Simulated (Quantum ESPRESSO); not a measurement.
# GaFe3: where do free moments turn?

Aim: see whether a non-collinear arrangement of the moments of GaFe3 lies under the collinear ones.

Method: LDA; plane waves with GBRV 1.5 LDA potentials, no spin-orbit coupling, in Quantum ESPRESSO 7.5.

## 1. Set-up

The structure is cubic, space group Pm-3m (No. 221). The conventional cell has a = 3.701 Å, b = 3.701 Å, c = 3.701 Å, α = 90.00°, β = 90.00°, γ = 90.00°. Nearest to Ga lie 12 Fe at 2.62 Å. Nearest to Fe lie 4 Ga at 2.62 Å and 8 Fe at 2.62 Å. Farther neighbours are not listed.

The cell comes from the Crystallography Open Database.

## 2. Start 1: collinear parallel

Input file pw.in:

```
&CONTROL
  calculation = 'scf'
  prefix = 'pwscf'
  outdir = './tmp'
  pseudo_dir = './pseudo'
  disk_io = 'nowf'
/
&SYSTEM
  ibrav = 0
  celldm(1) = 8
  nat = 4
  ntyp = 2
  ecutwfc = 34
  ecutrho = 238
  nbnd = 86
  occupations = 'smearing'
  smearing = 'fd'
  degauss = 0.00734986
  noncolin = .true.
  starting_magnetization(1) = 0
  starting_magnetization(2) = 0.175
  angle1(2) = 0
  angle2(2) = 0
/
&ELECTRONS
  conv_thr = 4d-08
  electron_maxstep = 150
  mixing_beta = 0.3
/
ATOMIC_SPECIES
Ga     69.7230 ga_lda_v1.4.uspp.F.UPF
Fe     55.8450 fe_lda_v1.5.uspp.F.UPF
CELL_PARAMETERS alat
   0.8742345484050    0.0000000000000    0.0000000000000
   0.0000000000000    0.8742345484050    0.0000000000000
   0.0000000000000    0.0000000000000    0.8742345484050
ATOMIC_POSITIONS crystal
Ga      0.0000000000    0.0000000000    0.0000000000
Fe      0.0000000000    0.5000000000    0.5000000000
Fe      0.5000000000    0.0000000000    0.5000000000
Fe      0.5000000000    0.5000000000    0.0000000000
K_POINTS automatic
5 5 5 0 0 0
```

Command:

```sh
> OMP_NUM_THREADS=1 mpirun -n 4 pw.x -nk 4 -in pw.in > pw.out
```

What it wrote:

```text
Program PWSCF v.7.5 starts

     Message from routine setup:
     using ibrav=0 with symmetry is DISCOURAGED, use correct ibrav instead

     K-points division:     npool     =       4
     Subspace diagonalization in iterative solution of the eigenvalue problem:

     bravais-lattice index     =            0
     lattice parameter (alat)  =       8.0000  a.u.
     unit-cell volume          =     342.1006 (a.u.)^3
     number of atoms/cell      =            4
     number of atomic types    =            2
     number of electrons       =        67.00
     number of Kohn-Sham states=           86
     kinetic-energy cutoff     =      34.0000  Ry
     charge density cutoff     =     238.0000  Ry
     scf convergence threshold =      4.0E-08
     mixing beta               =       0.3000
     number of iterations used =            8  plain     mixing
     Exchange-correlation=  SLA  PZ   NOGX NOGC
                           (   1   1   0   0   0   0   0)
     Noncollinear calculation without spin-orbit

     celldm(1)=   8.000000  celldm(2)=   0.000000  celldm(3)=   0.000000
     celldm(4)=   0.000000  celldm(5)=   0.000000  celldm(6)=   0.000000

     crystal axes: (cart. coord. in units of alat)
               a(1) = (   0.874235   0.000000   0.000000 )
               a(2) = (   0.000000   0.874235   0.000000 )
               a(3) = (   0.000000   0.000000   0.874235 )

     reciprocal axes: (cart. coord. in units 2 pi/alat)
               b(1) = (  1.143858  0.000000  0.000000 )
               b(2) = (  0.000000  1.143858  0.000000 )
               b(3) = (  0.000000  0.000000  1.143858 )

     PseudoPot. # 1 for Ga read from file:
     ga_lda_v1.4.uspp.F.UPF
     Pseudo is Ultrasoft + core correction, Zval = 19.0

     PseudoPot. # 2 for Fe read from file:
     fe_lda_v1.5.uspp.F.UPF
     Pseudo is Ultrasoft + core correction, Zval = 16.0

     atomic species   valence    mass     pseudopotential
     Ga               19.00    69.72300     Ga( 1.00)
     Fe               16.00    55.84500     Fe( 1.00)

     16 Sym. Ops., with inversion, found

   Cartesian axes

     site n.     atom                  positions (alat units)
         1        Ga     tau(   1) = (   0.0000000   0.0000000   0.0000000  )
         2        Fe     tau(   2) = (   0.0000000   0.4371173   0.4371173  )
         3        Fe     tau(   3) = (   0.4371173   0.0000000   0.4371173  )
         4        Fe     tau(   4) = (   0.4371173   0.4371173   0.0000000  )

     number of k points=    18  Fermi-Dirac smearing, width (Ry)=  0.0073
                       cart. coord. in units 2pi/alat
        k(    1) = (   0.0000000   0.0000000   0.0000000), wk =   0.0080000
        k(    2) = (   0.0000000   0.0000000   0.2287716), wk =   0.0160000
        k(    3) = (   0.0000000   0.0000000   0.4575431), wk =   0.0160000
        k(    4) = (   0.0000000   0.2287716   0.2287716), wk =   0.0640000
        k(    5) = (   0.0000000   0.2287716   0.4575431), wk =   0.0640000
        [... 13 further k-points ...]

     Dense  grid:    21247 G-vectors     FFT dimensions: (  36,  36,  36)

     Smooth grid:     9093 G-vectors     FFT dimensions: (  25,  25,  25)

     Check: negative core charge=   -0.000031
     Generating pointlists ...
     new r_m :   0.2550 (alat units)  2.0400 (a.u.) for type    1
     new r_m :   0.2550 (alat units)  2.0400 (a.u.) for type    2

     Initial potential from superposition of free atoms

     starting charge      63.0000, renormalised to      67.0000

 ==============================================================================
     atom number    1 relative position :    0.0000   0.0000   0.0000
     charge :    18.455099  (integrated on a sphere of radius 0.255)
     magnetization :          0.000000    0.000000    0.061987
     magnetization/charge:    0.000000    0.000000    0.003359
     polar coord.: r, theta, phi [deg] :     0.061987    0.000000  360.000000

 ==============================================================================

 ==============================================================================
     atom number    2 relative position :    0.0000   0.4371   0.4371
     charge :    14.772048  (integrated on a sphere of radius 0.255)
     magnetization :          0.000000    0.000000    2.573329
     magnetization/charge:    0.000000    0.000000    0.174203
     polar coord.: r, theta, phi [deg] :     2.573329    0.000000  360.000000

 ==============================================================================

 ==============================================================================
     atom number    3 relative position :    0.4371   0.0000   0.4371
     charge :    14.772048  (integrated on a sphere of radius 0.255)
     magnetization :          0.000000    0.000000    2.573329
     magnetization/charge:    0.000000    0.000000    0.174203
     polar coord.: r, theta, phi [deg] :     2.573329    0.000000  360.000000

 ==============================================================================

 ==============================================================================
     atom number    4 relative position :    0.4371   0.4371   0.0000
     charge :    14.772048  (integrated on a sphere of radius 0.255)
     magnetization :          0.000000    0.000000    2.573329
     magnetization/charge:    0.000000    0.000000    0.174203
     polar coord.: r, theta, phi [deg] :     2.573329    0.000000  360.000000

 ==============================================================================
     Starting wfcs are  102 randomized atomic wfcs

     Self-consistent Calculation

     iteration #  1     ecut=    34.00 Ry     beta= 0.30
     Davidson diagonalization with overlap
     ethr =  1.00E-02,  avg # of iterations =  2.8

     total energy              =   -1137.04440644 Ry
     estimated scf accuracy    <      70.24812976 Ry

     total magnetization       =     0.00     0.00     4.18 Bohr mag/cell
     absolute magnetization    =     4.37 Bohr mag/cell

     iteration #  2     ecut=    34.00 Ry     beta= 0.30
     Davidson diagonalization with overlap
     ethr =  1.00E-02,  avg # of iterations =  3.0

     total energy              =   -1163.23515732 Ry
     estimated scf accuracy    <      36.06745078 Ry

     total magnetization       =     0.00    -0.00     4.50 Bohr mag/cell
     absolute magnetization    =     4.52 Bohr mag/cell

     [... further iterations left out ...]

     iteration # 14     ecut=    34.00 Ry     beta= 0.30
     Davidson diagonalization with overlap
     ethr =  7.19E-09,  avg # of iterations =  2.0

     total energy              =   -1165.90185562 Ry
     estimated scf accuracy    <       0.00000040 Ry

     total magnetization       =    -0.00     0.00     7.07 Bohr mag/cell
     absolute magnetization    =     7.46 Bohr mag/cell

     iteration # 15     ecut=    34.00 Ry     beta= 0.30
     Davidson diagonalization with overlap
     ethr =  5.95E-10,  avg # of iterations =  2.0

 ==============================================================================
     atom number    1 relative position :    0.0000   0.0000   0.0000
     charge :    17.506080  (integrated on a sphere of radius 0.255)
     magnetization :          0.000000   -0.000000   -0.090678
     magnetization/charge:    0.000000   -0.000000   -0.005180
     polar coord.: r, theta, phi [deg] :     0.090678  180.000000  360.000000

 ==============================================================================

 ==============================================================================
     atom number    2 relative position :    0.0000   0.4371   0.4371
     charge :    14.687694  (integrated on a sphere of radius 0.255)
     magnetization :         -0.000000   -0.000000    2.398864
     magnetization/charge:   -0.000000   -0.000000    0.163325
     polar coord.: r, theta, phi [deg] :     2.398864    0.000000  360.000000

 ==============================================================================

 ==============================================================================
     atom number    3 relative position :    0.4371   0.0000   0.4371
     charge :    14.687694  (integrated on a sphere of radius 0.255)
     magnetization :          0.000000    0.000000    2.398864
     magnetization/charge:    0.000000    0.000000    0.163325
     polar coord.: r, theta, phi [deg] :     2.398864    0.000000  360.000000

 ==============================================================================

 ==============================================================================
     atom number    4 relative position :    0.4371   0.4371   0.0000
     charge :    14.687662  (integrated on a sphere of radius 0.255)
     magnetization :         -0.000000    0.000000    2.398861
     magnetization/charge:   -0.000000    0.000000    0.163325
     polar coord.: r, theta, phi [deg] :     2.398861    0.000000  360.000000

 ==============================================================================

     End of self-consistent calculation

     [... lines left out ...]
     the Fermi energy is    16.1750 ev

!    total energy              =   -1165.90185573 Ry
     estimated scf accuracy    <       0.00000001 Ry
     smearing contrib. (-TS)   =      -0.00620534 Ry
     internal energy E=F+TS    =   -1165.89565039 Ry

     The total energy is F=E-TS. E is the sum of the following terms:
     one-electron contribution =    -660.61555380 Ry
     hartree contribution      =     366.83025765 Ry
     xc contribution           =    -134.23897724 Ry
     ewald contribution        =    -737.87137700 Ry

     total magnetization       =    -0.00    -0.00     7.07 Bohr mag/cell
     absolute magnetization    =     7.46 Bohr mag/cell

     convergence has been achieved in  15 iterations

=------------------------------------------------------------------------------=
   JOB DONE.
=------------------------------------------------------------------------------=
```

Elapsed: 23 s, on 4 MPI ranks of Arm Neoverse V2, shared host; peak memory 0.41 GiB.

Spin moment in the atom's sphere by atom:

```
atom  x (μB)  y (μB)  z (μB)  size
 Ga1    0.00    0.00   -0.09  0.09
 Fe2    0.00    0.00    2.40  2.40
 Fe3    0.00    0.00    2.40  2.40
 Fe4    0.00    0.00    2.40  2.40
```

Numbers from this step:

```
smearing term TS       : 0.08443 eV
magnetization          : 0, 0, 7.071 μB
absolute magnetization : 7.462 μB
final state            : ferromagnetic
```

## 3. Start 2: 120 degrees, other chirality

pw.in, as its differences from that of step 2:

```diff
@@ -11,3 +11,3 @@
   nat = 4
-  ntyp = 2
+  ntyp = 4
   ecutwfc = 34
@@ -21,4 +21,10 @@
   starting_magnetization(2) = 0.175
-  angle1(2) = 0
-  angle2(2) = 0
+  angle1(2) = 90
+  angle2(2) = -0
+  starting_magnetization(3) = 0.175
+  angle1(3) = 90
+  angle2(3) = -120
+  starting_magnetization(4) = 0.175
+  angle1(4) = 90
+  angle2(4) = 120
 /
@@ -31,3 +37,5 @@
 Ga     69.7230 ga_lda_v1.4.uspp.F.UPF
-Fe     55.8450 fe_lda_v1.5.uspp.F.UPF
+Fe1    55.8450 fe_lda_v1.5.uspp.F.UPF
+Fe2    55.8450 fe_lda_v1.5.uspp.F.UPF
+Fe3    55.8450 fe_lda_v1.5.uspp.F.UPF
 CELL_PARAMETERS alat
@@ -38,5 +46,5 @@
 Ga      0.0000000000    0.0000000000    0.0000000000
-Fe      0.0000000000    0.5000000000    0.5000000000
-Fe      0.5000000000    0.0000000000    0.5000000000
-Fe      0.5000000000    0.5000000000    0.0000000000
+Fe1     0.0000000000    0.5000000000    0.5000000000
+Fe2     0.5000000000    0.0000000000    0.5000000000
+Fe3     0.5000000000    0.5000000000    0.0000000000
 K_POINTS automatic
```

What it wrote:

```text
     [... lines left out ...]
Program PWSCF v.7.5 starts
     [... lines left out ...]
     number of atoms/cell      =            4
     [... lines left out ...]
     number of electrons       =        67.00
     number of Kohn-Sham states=           86
     kinetic-energy cutoff     =      34.0000  Ry
     charge density cutoff     =     238.0000  Ry
     scf convergence threshold =      4.0E-08
     [... lines left out ...]
     Noncollinear calculation without spin-orbit
     [... lines left out ...]
      4 Sym. Ops., with inversion, found
     [... lines left out ...]
     number of k points=    39  Fermi-Dirac smearing, width (Ry)=  0.0073
     [... lines left out ...]
     iteration # 20     ecut=    34.00 Ry     beta= 0.30
     [... lines left out ...]
     atom number    1 relative position :    0.0000   0.0000   0.0000
     [... lines left out ...]
     magnetization :          0.000001   -0.000008    0.000000
     [... lines left out ...]
     atom number    2 relative position :    0.0000   0.4371   0.4371
     [... lines left out ...]
     magnetization :          2.092920    0.000490    0.000000
     [... lines left out ...]
     atom number    3 relative position :    0.4371   0.0000   0.4371
     [... lines left out ...]
     magnetization :         -1.046649   -1.812500    0.000000
     [... lines left out ...]
     atom number    4 relative position :    0.4371   0.4371   0.0000
     [... lines left out ...]
     magnetization :         -1.046233    1.812892   -0.000000
     [... lines left out ...]
     the Fermi energy is    16.2721 ev
!    total energy              =   -1165.85213064 Ry
     estimated scf accuracy    <          4.6E-09 Ry
     smearing contrib. (-TS)   =      -0.01448314 Ry
     [... lines left out ...]
     total magnetization       =     0.00     0.00     0.00 Bohr mag/cell
     absolute magnetization    =     6.58 Bohr mag/cell
     convergence has been achieved in  20 iterations
```

Wall time 58 s (4 MPI ranks); peak memory 0.49 GiB.

Spin moment in the atom's sphere by atom:

```
atom  x (μB)  y (μB)  z (μB)  size
 Ga1    0.00    0.00    0.00  0.00
 Fe2    2.09    0.00    0.00  2.09
 Fe3   -1.05   -1.81    0.00  2.09
 Fe4   -1.05    1.81    0.00  2.09
```

Numbers from this step:

- smearing term TS: 0.1971 eV
- magnetization: 0, 0.001, 0 μB
- absolute magnetization: 6.579 μB
- final state: non-collinear

Valence density in the ac plane at fractional y = 0.000, with atoms of Ga and Fe within 0.2 Å of it. It is the smooth field of the valence electrons, not physical close to the nuclei.

Values in e/Å³, 14 rows by 14 columns, each cell a mean:
```
53 19  2  1  0  0  0  0  0  0  0  1  9 41
12  5  1  0  0  0  0  0  0  0  0  1  3  9
 1  1  0  0  0  0  0  0  0  0  0  0  1  1
 0  0  0  0  0  0  1  1  1  0  0  0  0  0
 0  0  0  0  1  1  3  4  2  1  0  0  0  0
 0  0  0  0  1  6 15 17  9  2  1  0  0  0
 0  0  0  0  2 11 23 22 17  4  1  0  0  0
 0  0  0  0  2  9 22 23 15  3  1  0  0  0
 0  0  0  0  1  3  9 11  6  1  0  0  0  0
 0  0  0  0  0  1  2  2  1  1  0  0  0  0
 1  0  0  0  0  0  0  0  0  0  0  0  0  1
 3  2  1  0  0  0  0  0  0  0  0  0  1  2
25  9  2  0  0  0  0  0  0  0  0  1  5 19
69 25  3  1  0  0  0  0  0  0  0  1 12 53
```
Columns run along a (3.7 Å), rows up along c (3.7 Å). Atoms in or near the plane, at fractional coordinates: Ga at (0.00, 0.00), Fe at (0.50, 0.50).

(Continued in part 2 of 2.)

[Logs and program files are shortened in this print: banners, set-up blocks, solver, clock and traceback lines can be left out without a mark of their own.]

[Logs are printed without paths, hosts, clocks, repeated set-up lines and the standing remarks that a program may print on its own settings, such as how far it seeks lower states.]

[Hosts, paths, dates, database ids (printed as entryN), source tags and the programs' standing remarks are cut or masked in the printed files.]

[Where a cell is said to come from a database of computed structures, the database is the Materials Project.]
